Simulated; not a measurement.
Rows from a G0W0 calculation on Si2WN4 (MoSi2N4-type monolayer) (G0W0 on PBE, plane waves, PAW; PAW set soft_1; 9×9×1 mesh, 187 empty bands, screening to 45 eV, PAW set soft_1 files), in eV. Spin-orbit coupling is left out.

```csv
row,Σx,Σc,Vxc,Z
A,-21.12,3.65,-17.18,0.77
B,-16.77,-2.93,-20.78,0.78
C,-20.65,1.34,-19.52,0.78
D,-15.19,-3.43,-19.89,0.77
E,-20.52,1.28,-19.40,0.78
F,-15.24,-4.62,-21.05,0.76
```

**Question.** Which rows are filled states and which are empty ones, and how can one tell?

Filled: A, C and E. Empty: B, D and F. The sign of Σc tells: for a filled state bare exchange, which holds its interaction with itself, lies below Vxc (Σx − Vxc is -1.1 eV or lower here) and screening gives part back as a positive Σc. For an empty state Σx lies above Vxc (+4.0 eV or more) and the Coulomb hole leaves Σc negative.

Run time: 27 s on 1 × NVIDIA H100 80GB HBM3 (shared by up to 6 runs) with 3 threads of AMD EPYC 7R13 (Zen 3), shared host (G0W0, PBE, Si2WN4, 7 atoms, k-mesh 9×9×1, cutoff 420 eV, 187 empty bands, screening cutoff 45 eV, contour deformation).

[Paths, hosts, dates, memory and timing lines, banners, echoed tables and standing remarks are left out of the program output.]

[Logs are printed without paths, hosts, clocks, repeated set-up lines and the standing remarks that a program may print on its own settings, such as how far it seeks lower states.]

[Runs of the session that timed out or met a known fault of the program may be left out.]

[Cells called generated may have been cut or substituted from an entry of the Crystallography Open Database or the Materials Project.]

[Hosts, paths, dates, database ids (printed as entryN), source tags and the programs' standing remarks are cut or masked in the printed files.]
